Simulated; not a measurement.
```
Black phosphorene monolayer in a perpendicular field
1.0
     4.44173    0.00000    0.00000
     0.00000    3.29549    0.00000
     0.00000    0.00000   20.12291
P
4
Direct
  0.08258 0.00000 0.44725
  0.41742 0.50000 0.44725
  0.91742 0.00000 0.55275
  0.58258 0.50000 0.55275
# method: plane-wave DFT, PBE-D3(BJ), built-in PAW (and 2 further levels or steps)
# program: unnamed code
# settings of one run: cutoff 420 eV, 10×14×1 k-mesh, smearing width 0.05 eV, 1 layers, stack black phosphorene monolayer
# cost: 11 runs, 12 min in all on 2 threads of AMD EPYC 7R43, shared host (the runs of this entry)
# notes: The program’s warnings: structure snapped to symmetry and xc potential rough in thin density. Semilocal functionals give gaps that are too small, and excitons are not included.
# gap without field: 0.730 eV
# ionisation energy, upper face: 4.92 eV
# electron affinity, upper face: 4.19 eV
# equivalent conductor thickness, atoms held: 4.59 Å
# equivalent conductor thickness, atoms relaxed: 4.59 Å
```

[Logs are printed without paths, hosts, clocks, repeated set-up lines and the standing remarks that a program may print on its own settings, such as how far it seeks lower states.]

[Hosts, paths, dates, database ids (printed as entryN), source tags and the programs' standing remarks are cut or masked in the printed files.]

[Maps of the electrostatic potential energy from the program leave out the sawtooth potential of an applied field or a dipole correction, so their vacuum need not be flat; planar profiles and work functions include it.]
